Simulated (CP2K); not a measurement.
**Core excitations of 2-methylthiopyridine**

Wanted: line positions and strengths at the S L₂,₃ edge of 2-methylthiopyridine.

Main program and level: CP2K 2026.2; linear-response TDDFT with core-valence separation, all-electron GAPW.

**1. Starting point**

Bond lengths: C1–S2 1.811 Å, S2–C3 1.785 Å, C3–C4 1.391 Å, C4–C5 1.393 Å, C5–C6 1.389 Å, C6–C7 1.384 Å, C3–N8 1.352 Å, C7–N8 1.351 Å, C1–H9 1.094 Å, C1–H10 1.094 Å, C1–H11 1.094 Å, C4–H12 1.085 Å, C5–H13 1.086 Å, C6–H14 1.084 Å. Angles: C1–S2–C3 100.5°, S2–C1–H9 108.9°, S2–C1–H10 110.8°, S2–C1–H11 110.8°, H9–C1–H10 108.2°, H9–C1–H11 108.2°, H10–C1–H11 109.8°, S2–C3–C4 118.6°, S2–C3–N8 118.8°, C4–C3–N8 122.6°, C3–C4–C5 118.9°, C3–C4–H12 120.9°, C5–C4–H12 120.2°, C4–C5–C6 119.2°.

**2. Geometry**

The start structure is a rough guess, built from the bonding pattern.

Contents of run.inp:

```
&GLOBAL
  PROJECT mol
  RUN_TYPE GEO_OPT
  PRINT_LEVEL LOW
  PREFERRED_DIAG_LIBRARY SCALAPACK
&END GLOBAL
&MOTION
  &GEO_OPT
    OPTIMIZER BFGS
    MAX_ITER 60
    MAX_FORCE 6.0E-4
    MAX_DR 6.0E-3
    RMS_DR 3.0E-3
  &END GEO_OPT
&END MOTION
&FORCE_EVAL
  &DFT
    BASIS_SET_FILE_NAME BASIS_MOLOPT_UZH
    POTENTIAL_FILE_NAME POTENTIAL_UZH
    CHARGE 0
    &MGRID
      CUTOFF 320
      REL_CUTOFF 40
    &END MGRID
    &SCF
      EPS_SCF 1.0E-6
      MAX_SCF 60
    &END SCF
    &XC
      &XC_FUNCTIONAL PBE
      &END XC_FUNCTIONAL
    &END XC
  &END DFT
  &SUBSYS
    &CELL
      ABC 15 15 15
      PERIODIC XYZ
    &END CELL
    &TOPOLOGY
      &CENTER_COORDINATES
      &END CENTER_COORDINATES
    &END TOPOLOGY
    &COORD
      C    -2.867300    0.489200   -0.092900
      S    -1.868600   -0.622200   -1.116800
      C    -0.248200   -0.330200   -0.426200
      C     0.836700   -1.019800   -0.957300
      C     2.103300   -0.796200   -0.422800
      C     2.248900    0.106100    0.622700
      C     1.115800    0.749100    1.090700
      N    -0.124000    0.551300    0.591100
      H    -3.912000    0.417100   -0.407800
      H    -2.808100    0.205100    0.961500
      H    -2.544500    1.526800   -0.216000
      H     0.705600   -1.721600   -1.774500
      H     2.966100   -1.322700   -0.820600
      H     3.220100    0.303900    1.062200
      H     1.176100    1.463900    1.906600
    &END COORD
    &KIND C
      BASIS_SET TZV2P-MOLOPT-PBE-GTH-q4
      POTENTIAL GTH-PBE-q4
    &END KIND
    &KIND S
      BASIS_SET TZV2P-MOLOPT-PBE-GTH-q6
      POTENTIAL GTH-PBE-q6
    &END KIND
    &KIND N
      BASIS_SET TZV2P-MOLOPT-PBE-GTH-q5
      POTENTIAL GTH-PBE-q5
    &END KIND
    &KIND H
      BASIS_SET TZV2P-MOLOPT-PBE-GTH-q1
      POTENTIAL GTH-PBE-q1
    &END KIND
  &END SUBSYS
&END FORCE_EVAL
```

Run with:

```bash
OMP_NUM_THREADS=2 cp2k.psmp -i run.inp -o run.out
```

Numbers of over 12 decimals in the logs are rounded to 6 here.

The program printed:

```text
 [... set-up and first SCF ...]
    20 DIIS/Diag.  0.65E-06    1.6     0.00000038       -58.4297008019 -6.89E-13
  *** SCF run converged in    20 steps ***
  Electronic density on regular grids:        -41.9999999998        0.0000000002
  Core density on regular grids:               41.9999999966       -0.0000000034
  Total charge density on r-space grids:       -0.0000000031
  Total charge density g-space grids:          -0.0000000031
  Overlap energy of the core charge distribution:               3.47152e-06
[...]
Total charge density on r-space grids:       -0.0000000029
  Total charge density g-space grids:          -0.0000000029
  Overlap energy of the core charge distribution:               3.09155e-06
  Self energy of the core charge distribution:               -138.854869
  Core Hamiltonian energy:                                     41.103645
  Hartree energy:                                              57.010213
  Exchange-correlation energy:                                -17.689911
  Total energy:                                               -58.430919
 ENERGY| Total FORCE_EVAL ( QS ) energy [hartree]            -58.430919
```

Wall time 3 min (2 threads of Arm Neoverse V2, shared host); peak memory 1.6 GiB.

The optimisation converged. Bond lengths (Å): C1–S2 1.805, S2–C3 1.764, C3–C4 1.412, C3–N8 1.342, C4–C5 1.387, C5–C6 1.402, C6–C7 1.392, C7–N8 1.349, C–H 1.088 to 1.096.

**3. S L₂,₃ edge, PBEh(45%), aug-cc-pVDZ**

One atom of each bonding pattern is excited: S2 (bonded to 2 C).

Contents of run.inp:

```
&GLOBAL
  PROJECT mol
  RUN_TYPE ENERGY
  PRINT_LEVEL LOW
  PREFERRED_DIAG_LIBRARY SCALAPACK
&END GLOBAL
&FORCE_EVAL
  &DFT
    BASIS_SET_FILE_NAME EMSL_BASIS_SETS
    POTENTIAL_FILE_NAME POTENTIAL
    AUTO_BASIS RI_XAS MEDIUM
    CHARGE 0
    &MGRID
      CUTOFF 300
      REL_CUTOFF 50
      NGRIDS 5
    &END MGRID
    &QS
      METHOD GAPW
    &END QS
    &POISSON
      PERIODIC NONE
      PSOLVER WAVELET
    &END POISSON
    &SCF
      SCF_GUESS ATOMIC
      EPS_SCF 1.0E-07
      MAX_SCF 60
    &END SCF
    &RELATIVISTIC
      METHOD ZORA
      ZORA_TYPE MP
      TRANSFORMATION ATOM
    &END RELATIVISTIC
    &XC
      &XC_FUNCTIONAL
        &HYB_GGA_XC_PBEH
          _BETA 0.45
        &END HYB_GGA_XC_PBEH
      &END XC_FUNCTIONAL
      &HF
        FRACTION 0.45
        &MEMORY
          MAX_MEMORY 4800
        &END MEMORY
      &END HF
    &END XC
    &XAS_TDP
      &DONOR_STATES
        DEFINE_EXCITED BY_INDEX
        ATOM_LIST 2
        STATE_TYPES 2p
        N_SEARCH 12
        LOCALIZE
      &END DONOR_STATES
      TAMM_DANCOFF T
      N_EXCITED 16
      EXCITATIONS RCS_SINGLET
      EXCITATIONS RCS_TRIPLET
      SOC
      GRID S 150 200
      &KERNEL
        RI_REGION 3
        &XC_FUNCTIONAL
          &HYB_GGA_XC_PBEH
            _BETA 0.45
          &END HYB_GGA_XC_PBEH
        &END XC_FUNCTIONAL
        &EXACT_EXCHANGE
          FRACTION 0.45
        &END EXACT_EXCHANGE
      &END KERNEL
    &END XAS_TDP
    &LOCALIZE
    &END LOCALIZE
  &END DFT
  &SUBSYS
    &CELL
      ABC 16 16 16
      PERIODIC NONE
    &END CELL
    &TOPOLOGY
      &CENTER_COORDINATES
      &END CENTER_COORDINATES
    &END TOPOLOGY
    &COORD
      C    -2.864049    0.494683   -0.092639
      S    -1.851543   -0.609466   -1.100150
      C    -0.255347   -0.320221   -0.407661
      C     0.836432   -1.024101   -0.960822
      C     2.099445   -0.804265   -0.430488
      C     2.248220    0.106556    0.624959
      C     1.108008    0.749776    1.098817
      N    -0.132022    0.549581    0.607158
      H    -3.891362    0.376644   -0.456219
      H    -2.802306    0.216050    0.965087
      H    -2.537889    1.534001   -0.210486
      H     0.682370   -1.719667   -1.785553
      H     2.963227   -1.332471   -0.835003
      H     3.221797    0.313118    1.065447
      H     1.175019    1.469782    1.917552
    &END COORD
    &KIND C
      BASIS_SET aug-cc-pVDZ
      POTENTIAL ALL
    &END KIND
    &KIND S
      BASIS_SET aug-cc-pVDZ
      POTENTIAL ALL
    &END KIND
    &KIND N
      BASIS_SET aug-cc-pVDZ
      POTENTIAL ALL
    &END KIND
    &KIND H
      BASIS_SET aug-cc-pVDZ
      POTENTIAL ALL
    &END KIND
  &END SUBSYS
&END FORCE_EVAL
```

The program printed:

```text
[banner, memory and clock lines left out]
 [... set-up lines ...]
 [... banner ...]
 TOTAL NUMBERS AND MAXIMUM NUMBERS
  Total number of            - Atomic kinds:                                   4
                             - Atoms:                                         15
                             - Shell sets:                                    99
                             - Shells:                                       109
                             - Primitive Cartesian functions:                192
                             - Cartesian basis functions:                    267
                             - Spherical basis functions:                    251
  Maximum angular momentum of the orbital basis functions:                     2
 SCF PARAMETERS         Density guess:                                    ATOMIC
                        max_scf:                                              60
                        max_scf_history:                                       0
                        max_diis:                                              4
                        eps_scf:                                        1.00E-07
                        eps_scf_history:                                0.00E+00
                        eps_diis:                                       1.00E-01
                        eps_eigval:                                     1.00E-05
                        level_shift [a.u.]:                             0.000000
                        Mixing method:                           DIRECT_P_MIXING
                        No outer SCF
 Extrapolation method: initial_guess
 Number of electrons:                                                         66
 Number of occupied orbitals:                                                 33
 Number of molecular orbitals:                                                33
 Number of orbital functions:                                                251
 Number of independent orbital functions:                                    251
 SCF WAVEFUNCTION OPTIMIZATION
  Step     Update method      Time    Convergence         Total energy    Change
     1 P_Mix/Diag. 0.40E+00   34.4     3.74615012      -689.4934094519 -6.89E+02
     2 P_Mix/Diag. 0.40E+00    6.7     2.18445005      -688.2470467962  1.25E+00
     3 P_Mix/Diag. 0.40E+00    6.7     1.33480409      -687.6804970333  5.67E-01
     4 P_Mix/Diag. 0.40E+00    6.7     0.80799435      -687.4089823640  2.72E-01
     5 P_Mix/Diag. 0.40E+00    6.7     0.48704647      -687.2714750716  1.38E-01
     6 P_Mix/Diag. 0.40E+00    6.7     0.29187427      -687.1984018280  7.31E-02
     7 P_Mix/Diag. 0.40E+00    6.6     0.17381303      -687.1580715359  4.03E-02
     8 P_Mix/Diag. 0.40E+00    6.7     0.10277628      -687.1351892004  2.29E-02
     9 P_Mix/Diag. 0.40E+00    6.6     0.06027521      -687.1219558353  1.32E-02
    10 DIIS/Diag.  0.77E-03    6.7     0.03407323      -687.1142043124  7.75E-03
    11 DIIS/Diag.  0.53E-04    6.6     0.00022832      -687.1028740808  1.13E-02
    12 DIIS/Diag.  0.16E-04    6.7     0.00007972      -687.1028740941 -1.34E-08
    13 DIIS/Diag.  0.80E-05    6.7     0.00004348      -687.1028740955 -1.34E-09
    14 DIIS/Diag.  0.24E-05    6.7     0.00001092      -687.1028740958 -3.04E-10
    15 DIIS/Diag.  0.12E-05    6.6     0.00000363      -687.1028740958 -1.94E-11
    16 DIIS/Diag.  0.97E-06    6.6     0.00000148      -687.1028740958 -2.05E-12
    17 DIIS/Diag.  0.31E-06    6.6     0.00000036      -687.1028740958 -1.36E-12
    18 DIIS/Diag.  0.60E-07    6.6     0.00000017      -687.1028740958 -1.14E-13
    19 DIIS/Diag.  0.36E-07    6.6     0.00000002      -687.1028740958 -2.27E-13
  *** SCF run converged in    19 steps ***
  Electronic density on regular grids:        -46.0058708636       19.9941291364
  Core density on regular grids:               66.0000000000       -0.0000000000
  Hard and soft densities (Lebedev):         -315.1733944654     -295.1792657753
  Total Rho_soft + Rho1_hard - Rho1_soft      -65.9999995536
  Total charge density (r-space):               0.0000004464
  Total Rho_soft + Rho0_soft (g-space):         0.0000005391
  Overlap energy of the core charge distribution:               1.11788e-05
  Self energy of the core charge distribution:               -404.292866
  Core Hamiltonian energy:                                   -278.193470
  Hartree energy:                                             137.531185
  Exchange-correlation energy:                                -12.463893
  Hartree-Fock Exchange energy:                               -29.334242
  GAPW| Exc from hard and soft atomic rho1:                   -25.520482
  GAPW| local Eh = 1 center integrals:                        -74.829118
  Total energy:                                              -687.102874
  !===========================================================================!
  !                              XAS TDP                                      !
  !    Starting TDDFPT driven X-rays absorption spectroscopy calculations     !
  !===========================================================================!
  # Create and initialize the XAS_TDP environment
 LOCALIZE| The spread relative to a set of orbitals is computed
 LOCALIZE| Orbitals to be localized: Those with index between          1 and       12
 LOCALIZE| Spread defined by the Berry phase operator
 LOCALIZE| Optimal unitary transformation generated by Jacobi algorithm
  XAS_TDP| Reference calculation: Restricted Closed-Shell Kohn-Sham
  XAS_TDP| Tamm-Dancoff Approximation (TDA): On
  XAS_TDP| Transition Dipole Representation: VELOCITY
  XAS_TDP| EPS_PGF_XAS: 1.0E-05 (= EPS_PGF_ORB)
  XAS_TDP| EPS_FILTER: 1.0E-10
  XAS_TDP| Radial Grid(s) Info: Kind,  na,  nr
                                   S, 150, 200
  XAS_TDP| RI Region's Radius:  3.00 Ang
  XAS_TDP| XC Kernel Functional(s) used for the kernel:
 [... set-up lines ...]
  XAS_TDP| Exact Exchange Kernel: Yes
  EXACT_EXCHANGE| Scale: 0.450
  EXACT_EXCHANGE| Potential : Coulomb
  EXACT_EXCHANGE| EPS_SCREENING: 1.0E-08
  XAS_TDP| Overlap matrix occupation:  1.00
  # Localizing core orbitals for better identification
    Spread Functional     sum_in -w_i ln(|z_in|^2)    sum_in w_i(1-|z_in|^2)
                          sum_in w_i(1-|z_in|^2)/n
    Initial Spread (Berry) :                 1.7010851527        1.6986103593
                                             0.1415508633
    Localization by iterative Jacobi rotation
    Localization  for spin   1 converged in   1932 iterations
    Spread Functional     sum_in -w_i ln(|z_in|^2)    sum_in w_i(1-|z_in|^2)
                          sum_in w_i(1-|z_in|^2)/n
    Total Spread (Berry) :                   1.4700595788        1.4684581670
                                             0.1223715139
  # Diagonalize localized MOs wrt the KS matrix in the subspace of each excited
    atom for better donor state identification.
  # Assign the relevant subset of the   12  lowest energy MOs to excited atoms
                    Associated    Associated        Distance to   MO spread (Ang^2)
  Spin  MO index    atom index     atom kind    MO center (Ang)   -w_i ln(|z_ij|^2)
     1         1             2             S          3.923E-06           3.565E-03
     1         9             2             S          2.241E-03           7.645E-02
     1        10             2             S          1.023E-04           6.829E-02
     1        11             2             S          2.108E-03           6.818E-02
     1        12             2             S          4.626E-05           6.805E-02
  # Integrating the xc kernel on the atomic grids ...
      Excited atom, natoms in RI_REGION:
                 2                    9
  # Computing the RI 3-center Coulomb integrals ...
  # Computing the RI 3-center Exchange integrals for batch    1(/   1) of 1 atoms of kind: S
  # Start of calculations for donor state of type 2p for atom   2 of kind S
    The following localized MO(s) have been associated with the donor state(s)
    based on the overlap with the components of a minimal STO basis:
                                             Spin   MO index     overlap(sum)
                                                1         10          1.58452
                                                1         11          1.54102
                                                1         12          1.27691
    The next best overlap for spin 1 is 0.01437 for MO with index    9
    Mulliken population analysis retricted to the associated MO(s) yields:
                                                  Spin  MO index     charge
                                                     1        10      1.003
                                                     1        11      1.001
                                                     1        12      1.000
    Calculations done:
    First singlet XAS excitation energy (eV):                164.285070
    First triplet XAS excitation energy (eV):                164.071516
    First SOC XAS excitation energy (eV):                    163.722084
  !===========================================================================!
  !     End of TDDFPT driven X-rays absorption spectroscopy calculations      !
  !===========================================================================!
 ENERGY| Total FORCE_EVAL ( QS ) energy [hartree]           -687.102874
```

Wall time 2.7 min (2 threads); peak memory 4 GiB.

251 basis functions. The leading line of an atom is its first one with 35 % of the strongest within 2.5 eV of its lowest line over the strength cut. The first lines with a strength over 0.0003, states within 0.01 eV together:

```tsv
atom	energy (eV)	states	strength, one atom
S2 (bonded to 2 C)	163.89	1	0.0018
	164.14	1	0.0014
	164.66	1	0.0005
	164.73	2	0.0005
	164.98	1	0.0014
	165.22	1	0.0031
	165.33	1	0.0015
```

Broadened with Gaussians of full width 0.5 eV, alike atoms added (oscillator strength per eV; rows of zeros left out):

```tsv
E (eV)	sum
163.50	0.001
163.75	0.003
164.00	0.005
164.25	0.003
164.50	0.002
164.75	0.004
165.00	0.009
165.25	0.018
165.50	0.022
165.75	0.013
166.00	0.007
166.25	0.006
166.50	0.013
166.75	0.014
167.00	0.009
167.25	0.005
167.50	0.003
167.75	0.002
168.00	0.003
168.25	0.003
168.50	0.003
168.75	0.002
169.00	0.001
169.25	0.001
169.50	0.001
```

**4. GW2X correction, S L₂,₃ edge**

Changed: GW2X switched on. The orbitals of the earlier run with this functional and basis are copied in, so most of the SCF is skipped.

run.inp, as its differences from that of step 3:

```diff
@@ -25,3 +25,3 @@
     &SCF
-      SCF_GUESS ATOMIC
+      SCF_GUESS RESTART
       EPS_SCF 1.0E-07
@@ -72,2 +72,4 @@
       &END KERNEL
+      &GW2X
+      &END GW2X
     &END XAS_TDP
```

The program printed:

```text
 [... SCF ...]
 Total energy:                                              -687.102874
 [...]
  # Start of calculations for donor state of type 2p for atom   2 of kind S
    The following localized MO(s) have been associated with the donor state(s)
    based on the overlap with the components of a minimal STO basis:
                                             Spin   MO index     overlap(sum)
                                                1         10          1.58452
                                                1         11          1.54102
                                                1         12          1.27691
    The next best overlap for spin 1 is 0.01437 for MO with index    9
    Mulliken population analysis retricted to the associated MO(s) yields:
                                                  Spin  MO index     charge
                                                     1        10      1.003
                                                     1        11      1.001
                                                     1        12      1.000
    - GW2X correction for donor MO with spin  1 and MO index   10:
                             iteration                convergence (eV)
                                     1                        9.143040
                                     2                        1.101871
                                     3                        0.008677
      Final GW2X shift for this donor MO (eV):   2.955448
    - GW2X correction for donor MO with spin  1 and MO index   11:
                             iteration                convergence (eV)
                                     1                        9.152594
[...]
Final GW2X shift for this donor MO (eV):   3.008365
    - GW2X correction for donor MO with spin  1 and MO index   12:
                             iteration                convergence (eV)
[...]
2                        1.121998
                                     3                        0.007387
      Final GW2X shift for this donor MO (eV):   3.043441
    Calculations done:
    First singlet XAS excitation energy (eV):                167.328507
    First triplet XAS excitation energy (eV):                167.027387
    First SOC XAS excitation energy (eV):                    166.701075
    Ionization potentials for XPS (GW2X + SOC):              171.557397
                                                             170.512745
                                                             170.418463
  !===========================================================================!
  !     End of TDDFPT driven X-rays absorption spectroscopy calculations      !
  !===========================================================================!
 ENERGY| Total FORCE_EVAL ( QS ) energy [hartree]           -684.971461
```

Elapsed: 49 s, on 2 threads; peak memory 4.2 GiB; 87 s of CPU time.

The closing ENERGY line (-684.971 Ha) differs from the SCF total energy (-687.103 Ha); it is printed after the GW2X step and isn't used here.

The lowest line over the strength cut lies at 166.90 eV, against 163.89 eV (PBEh(45%), aug-cc-pVDZ).

Core ionisation energies at this level: S2 170.42/170.51/171.56 eV; the 2p½ level lies 1.09 eV above the 2p3/2 pair.

(Part 1 of 2 ends here.)

[Banner, clock and machine lines of the logs are left out without a mark of their own.]

[Logs are printed without paths, hosts, clocks, repeated set-up lines and the standing remarks that a program may print on its own settings, such as how far it seeks lower states.]

[Hosts, paths, dates, database ids (printed as entryN), source tags and the programs' standing remarks are cut or masked in the printed files.]
